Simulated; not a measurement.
## SiC (P6_3mc): how G0W0 depends on its starting point

How much of the starting functional survives in the G0W0 gap of SiC (P6_3mc)?

Program: an electronic-structure code. Level of theory: G0W0 on several functionals, plane waves, PAW. Results are calculated unless marked as measured.

## 1. The starting structure

It takes space group P6_3mc (No. 186, hexagonal). The conventional cell has a = 3.076 Å, b = 3.076 Å, c = 10.071 Å, α = 90.00°, β = 90.00°, γ = 120.00°. Nearest to Si lie 4 C at 1.88 to 1.89 Å. Nearest to C lie 4 Si at 1.88 to 1.89 Å. Nearest to C lie 4 Si at 1.88 to 1.89 Å. Farther neighbours are not listed.

The cell and positions are those that the Materials Project relaxed with its own functionals (PBE, PBE+U or r2SCAN), kept fixed. The default PAW set here is soft_2. Its files were made with PBE.

## 2. G0W0 on LDA

Now the one-shot GW correction: screening in the RPA, then the self-energy of the levels asked for.

This step: G0W0 on LDA, plane waves, PAW.

The input, input.yaml:

```yaml
crystal:
  lattice:
    - [3.0756941497, 0.0, 0.0]
    - [-1.5378470748, 2.6636292679, 0.0]
    - [0.0, 0.0, 10.07064648]
  atoms:
    - { symbol: Si, position: [0.66666667, 0.33333333, 0.93784198] }
    - { symbol: Si, position: [0.33333333, 0.66666667, 0.43784198] }
    - { symbol: Si, position: [0.0, 0.0, 0.68789438] }
    - { symbol: Si, position: [0.0, 0.0, 0.18789438] }
    - { symbol: C, position: [0.66666667, 0.33333333, 0.74980259] }
    - { symbol: C, position: [0.33333333, 0.66666667, 0.24980259] }
    - { symbol: C, position: [0.0, 0.0, 0.50046005] }
    - { symbol: C, position: [0.0, 0.0, 0.00046005] }
kpoints:
  mp_grid: { grid: [6, 6, 2] }
hamiltonian:
  xc: lda
scf:
  occupations: { method: fixed }
gw:
  n_empty_bands: 246
  ecut_chi: 120
  qp_bands: [v2, c2]
  qp_kpoints: band_edges
  screening: { model: contour_deformation }
```

Launch:

```console
dft run input.yaml --threads 3 --pin off --max-ram 92160MiB --backend cuda --events-out ev --progress --plain --runs-dir out --devices 1 --max-vram 13GiB
```

Numbers of over 12 decimals in the logs are rounded to 6 here.

What it wrote:

```text
GPUs: using 1 of 1 available (devices: 1).
Engine: dft, x86_64-unknown-linux-gnu
Pseudopotentials: kind: paw
Pseudopotential: Si, paw, valence charge 4, recommended cutoff 420 eV (normal), Si.paw
Pseudopotential: C, paw, valence charge 4, recommended cutoff 420 eV (normal), C.paw
Functional definition: SPW92
  exchange = slater_x
  correlation = pw_c
device memory: the entry about to start is reckoned to put 0.8 GiB on a device that reports 58.9 GiB free (of which the cap on the GPU budget leaves the run 13.0 GiB)
GPU FFT provider: cuFFT
GPU libraries: cuBLAS 13.8.2, cuFFT 12.4.0, cuSOLVER 12.3.4
Crystal: 8 atoms, lattice volume = 82.504 Å³
Basis set: ecut = 420 eV, 1605 PW (Γ)
Bands: 24, of which v1, the nominal top of the filled ones, is band 16 counted from 1 (15 counted from 0)
Symmetry: 12 space group operations
Space group: P63mc (ITA 186), of the structure as read, at distance tolerance 4.4e-5 Å
k-points: 14 of 72
Non-local potential: Si, projectors of the file, l = 0: 2, l = 1: 2, l = 2: 2
Non-local potential: C, projectors of the file, l = 0: 2, l = 1: 2, l = 2: 1
PAW form: soft (Blöchl's): semilocal exchange-correlation on the pseudo side does not see the compensation charge
PAW frozen core: Si, regenerated for the run's functional, and the local potential with it (the file was generated under x = pbe(κ = 0.804, μ = 0.219515), c = pbe(β = 0.066725))
PAW frozen core: C, regenerated for the run's functional, and the local potential with it (the file was generated under x = pbe(κ = 0.804, μ = 0.219515), c = pbe(β = 0.066725))
PAW one-centre angular grid: Si, 110 points (default); XC on 64 Gauss nodes
PAW one-centre angular grid: C, 110 points (default); XC on 64 Gauss nodes
Initial density: superposition of atomic densities (neutral atoms: chi_scale 0, normalization atom), corrected by the library's trained network
Initial wavefunctions: pseudopotential atomic-orbital guess
GPU buffer pool allocated for 41472 grid points (all kernels)
GPU transforms: local potential and band sums: pruned to the plane-wave sphere, on 24×24×72
Functional: x = slater, c = lda
SCF iter   1: F=—  HF=-3408.788694 eV  |F-HF|=—  |Δ(HF+E_count)|=         —  Δρ=7.60e-3  dr2=4.94e-2  ethr=1.77e-3  ⟨swp⟩=4.4  Hψ=1583  notcnv=0  defer=80
preconditioner: auto → none  [insulator: Δε(μ)=2.101 eV  Ē_g=11.832 eV  n_scr=6 (ndim 8)  ℏωp=23.1 eV  f_vac=0.000  ε∞_Penn≈4.8]
SCF iter   2: F=—  HF=-3408.774791 eV  |F-HF|=—  |Δ(HF+E_count)|=   1.39e-2  Δρ=3.43e-3  dr2=4.44e-3  ethr=1.54e-4  ⟨swp⟩=2.6  Hψ=668  notcnv=0  defer=84
SCF iter   3: F=—  HF=-3408.773655 eV  |F-HF|=—  |Δ(HF+E_count)|=   1.14e-3  Δρ=1.43e-3  dr2=6.99e-4  ethr=1.39e-5  ⟨swp⟩=2.3  Hψ=506  notcnv=0  defer=84
SCF iter   4: F=—  HF=-3408.773509 eV  |F-HF|=—  |Δ(HF+E_count)|=   1.46e-4  Δρ=3.94e-4  dr2=9.03e-5  ethr=2.18e-6  ⟨swp⟩=2.0  Hψ=443  notcnv=0  defer=73
SCF iter   5: F=—  HF=-3408.773486 eV  |F-HF|=—  |Δ(HF+E_count)|=   2.26e-5  Δρ=5.75e-5  dr2=1.26e-6  ethr=2.82e-7  ⟨swp⟩=2.4  Hψ=451  notcnv=0  defer=61
SCF iter   6: F=-3408.773486 eV  HF=-3408.773486 eV  |F-HF|=2.14e-8  |Δ(HF+E_count)|=   1.55e-7  Δρ=9.98e-6  dr2=7.28e-8  ethr=3.13e-10  ⟨swp⟩=9.4  Hψ=1559  notcnv=0
SCF 1 converged in 6 iterations: F = -3408.773486 eV  dr2 = 7.28e-8
  greatest PAW one-centre occupation: 0.638 electrons in one spin orbital (limit 2), on the C atom at site 5 (counted from 0), in its partial waves of l = 0
device memory: the entry about to start is reckoned to put 0.9 GiB (of the 0.9 GiB reckoned in all, the device holds 0.1 GiB already) on a device that reports 54.0 GiB free (of which the cap on the GPU budget leaves the run 12.9 GiB)
NSCF: frozen V_eff on 14 k-points, pencils in batches of 32, up to order 96
the band table was solved once the SCF had ended and its energy, with any forces and stress, was formed, with the checks that follow a solve (1566 applications of the Hamiltonian). They found nothing against the state; the energy, forces and stress were not computed again (output.eigenvalues in the input reference)
device memory: the entry about to start is reckoned to put 4.7 GiB on a device that reports 52.4 GiB free (of which the cap on the GPU budget leaves the run 13.0 GiB)
NSCF: frozen V_eff on 14 k-points
WARN: eigensolver did not converge (k=7): 1 band(s) unlocked after 6 eigensolves, warm-restarted (20 sweeps on the last) at ethr=7.31e-12 eV (storage-precision floor; scheduled 1.00e-12 eV) (lowest unlocked band 265, counted from 0; max residual 3.75e-4 eV among the unlocked bands, 3.75e-4 eV over every band; other slots of this pass that fall short are told together in one closing line; warning suppressed until the next SCF loop or pass starts)
G₀W₀ screening: q 1/14
[... further progress lines ...]
SCF converged after 6 iterations
Free energy (F): -3408.773486 eV
Harris-Foulkes:  -3408.773486 eV  (|F-HF|=2.14e-8)
Internal energy: -3408.773486 eV  (E = F + TS)
E sigma→0 (E₀):  -3408.773486 eV
Fermi energy:    9.354749 eV
--- Per-component energies (eV) ---
  E_band       = 109.262475
  E_kinetic    = 543.663977
  E_local      = -426.021263  (includes V_loc(G=0)·N_el)
  E_nonlocal   = 215.721163
  E_hartree    = 127.874012
  E_xc         = -419.105929
  E_vxc        = -437.838910  (∫ρ·V_xc dr)
  E_paw        = -2311.972852  (= ΣΔE_a)
  E_vpaw       = -42.010538  (= ΣTr[D̂ρ^β])
  E_aug_tail   = 0.000062  (compensation charges beyond the density's cutoff)
  E_ewald      = -1139.521310
  E_core_change = 0.588653  (= ΣΔE_core)
  E_smearing   = -0.000000  (= −TS)
  E_closure    = -0.000000  (closes the sum)
  Σ components = -3408.773486   (vs F -3408.773486, Δ=0.00e0)
--- Band table (eV; the first three rows and the last of 14) ---
  k-point 0: bands = [... 12 lower, 8.7687, 9.3009, 9.3547, 9.3547, 14.4178, 14.9907, 15.6241, 15.6940, ... 4 higher]
  k-point 1: bands = [... 12 lower, 9.1476, 9.1476, 9.1476, 9.1476, 14.6228, 14.6228, 16.0998, 16.0998, ... 4 higher]
  k-point 2: bands = [... 12 lower, 8.1268, 8.1858, 8.9660, 9.1079, 14.0484, 14.7371, 15.0090, 16.0904, ... 4 higher]
  k-point 13: bands = [... 12 lower, 6.5941, 6.5941, 6.8936, 6.8936, 12.5052, 12.5052, 15.9742, 15.9742, ... 4 higher]
--- G₀W₀: contour deformation, 6 samples at zero and on the imaginary axis and 1 off it, 72 q-points, 246 empty bands' worth ---
  eigenvalues of the whole cell's RPA ε∞ on this k-mesh (on a slab, of 1 + 4πα/V) = 7.0535, 7.1531, 7.1531; static W/v taken at q = 0 is 0.140342
  band pass: the eigensolver left bands unlocked in 1 slot; of largest residual, k=7: 1 band unlocked, the lowest band 266 (counted from 1), max residual 3.75e-4 eV over all its bands; `*` marks the rows of those k-points, and any row can be off: every row's sums read bands of every k-point
  bands read: the sum over 262 bands ends inside a degenerate multiplet in 1 slot, whose members it reads at an even weight; the widest, k=12: bands 262 to 263 (counted from 1) at 1/2 each
  gw.qp_kpoints: band_edges: 10 of 14 stored k-points solved, in 1 pass; an edge of the gap read off the rows below is read off those points alone
    valence top: of the k-points left out ik 8 came nearest to being solved in a further pass, in band 16 (counted from 1, as in the quasiparticle table): it holds the edge there only if its correction is more favourable than any solved in that band by at least 0.939 eV; those differ by 0.192 eV
    conduction bottom: of the k-points left out ik 10 came nearest to being solved in a further pass, in band 17 (counted from 1, as in the quasiparticle table): it holds the edge there only if its correction is more favourable than any solved in that band by at least 1.070 eV; those differ by 0.249 eV
    ik  band        ε_KS         Σx   Σc(E_QP)       V_xc       Z   E_QP_lin       E_QP  E_QP is
     0    15      9.3547   -18.3422     2.0628   -15.9690  0.7887     9.0437     9.0443  root
     0    16      9.3547   -18.3422     2.0628   -15.9690  0.7887     9.0437     9.0443  root
     0    17     14.4178    -9.1739    -4.8340   -14.7683  0.8008    15.1828    15.1781  root
     0    18     14.9907    -8.9771    -4.9662   -14.7309  0.7982    15.7839    15.7783  root
     1    15      9.1476   -18.3827     2.1205   -15.9327  0.7880     8.8174     8.8182  root
     1    16      9.1476   -18.3827     2.1205   -15.9327  0.7880     8.8174     8.8182  root
     1    17     14.6228    -9.1116    -4.8776   -14.7603  0.8002    15.3990    15.3939  root
     1    18     14.6228    -9.1116    -4.8776   -14.7603  0.8002    15.3990    15.3939  root
     2    15      8.9660   -18.2812     2.0835   -15.8643  0.7878     8.6319     8.6327  root
     2    16      9.1079   -18.4832     2.1355   -16.0159  0.7878     8.7753     8.7761  root
     2    17     14.0484    -7.5298    -4.7367   -12.9753  0.8069    14.7613    14.7572  root
     2    18     14.7371    -7.5760    -4.8881   -13.2151  0.8021    15.4933    15.4880  root
     3    15      8.7952   -18.4411     2.2103   -15.8706  0.7868     8.4341     8.4350  root
     3    16      8.7952   -18.4411     2.2103   -15.8706  0.7868     8.4341     8.4350  root
     3    17     14.2054    -7.5698    -4.7762   -13.0628  0.8059    14.9264    14.9221  root
     3    18     14.2054    -7.5698    -4.7762   -13.0628  0.8059    14.9264    14.9221  root
     4    15      7.9738   -18.0306     2.2553   -15.3713  0.7848     7.5685     7.5698  root
     4    16      8.5092   -18.5860     2.3082   -15.8933  0.7853     8.1235     8.1246  root
     4    17     12.2843    -7.5502    -4.3168   -12.4656  0.8137    12.8852    12.8829  root
     4    18     12.5409    -7.2027    -4.3680   -12.1509  0.8114    13.1234    13.1210  root
     5    15      8.1022   -18.5000     2.4048   -15.6763  0.7837     7.6818     7.6833  root
     5    16      8.1022   -18.5000     2.4048   -15.6763  0.7837     7.6818     7.6833  root
     5    17     12.4958    -7.4140    -4.3679   -12.3824  0.8125    13.0988    13.0963  root
     5    18     12.4958    -7.4140    -4.3679   -12.3824  0.8125    13.0988    13.0963  root
[...]
7    15      7.7965   -18.5426     2.4963   -15.6030  0.7820     7.3514     7.3531  root *
     7    16      7.7965   -18.5426     2.4963   -15.6030  0.7820     7.3514     7.3531  root *
     7    17     11.9307    -7.4983    -4.1938   -12.2503  0.8133    12.4909    12.4889  root *
     7    18     11.9307    -7.4983    -4.1938   -12.2503  0.8133    12.4909    12.4889  root *
    12    15      6.4669   -17.8643     2.6695   -14.6815  0.7747     5.9510     5.9537  root
    12    16      7.6782   -18.6816     2.5069   -15.7349  0.7811     7.2368     7.2385  root
    12    17     13.2379    -7.1319    -4.4160   -12.1846  0.8087    13.8776    13.8746  root
    12    18     13.2379    -7.1319    -4.4160   -12.1846  0.8087    13.8776    13.8746  root
    13    15      6.8936   -18.3136     2.6755   -15.1359  0.7765     6.3888     6.3914  root
    13    16      6.8936   -18.3136     2.6755   -15.1359  0.7765     6.3888     6.3914  root
    13    17     12.5052    -6.8762    -4.3285   -11.7939  0.8151    13.0968    13.0944  root
    13    18     12.5052    -6.8762    -4.3285   -11.7939  0.8151    13.0968    13.0944  root
```

It took 19 s on 1 × NVIDIA H100 80GB HBM3 (shared by 6 runs) with 3 threads of AMD EPYC 7R13 (Zen 3), shared host; peak memory 1.3 GiB.

Numbers from this step:

| Property | Result |
| --- | --- |
| bands summed | 262 |
| RPA ε∞ on this mesh (eigenvalues) | 7.054, 7.153, 7.153 |
| plane waves in the screening matrix | 251 |
| q-points in the mesh | 72 |
| G0W0 gap on the mesh | 3.006 eV |
| k of the valence top | 0, 0, 0 |
| k of the conduction bottom | 0, -0.5, 0 |
| starting gap on the mesh | 2.174 eV |
| Z at the valence top | 0.7887 |
| Z at the conduction bottom | 0.8141 |
| least direct G0W0 gap on the computed points | 4.230 eV |

The gap on the mesh goes from 2.17 eV to 3.01 eV, a correction of +0.83 eV. Between the two edge states, bare exchange in place of the xc potential would open the gap by 7.00 eV, and correlation takes back 6.17 eV.

(Continued in part 2 of 2.)

[Paths, hosts, dates, memory and timing lines, banners, echoed tables and standing remarks are left out of the program output.]

[Logs are printed without paths, hosts, clocks, repeated set-up lines and the standing remarks that a program may print on its own settings, such as how far it seeks lower states.]

[Runs of the session that timed out or met a known fault of the program may be left out.]

[Cells called generated may have been cut or substituted from an entry of the Crystallography Open Database or the Materials Project.]

[Hosts, paths, dates, database ids (printed as entryN), source tags and the programs' standing remarks are cut or masked in the printed files.]
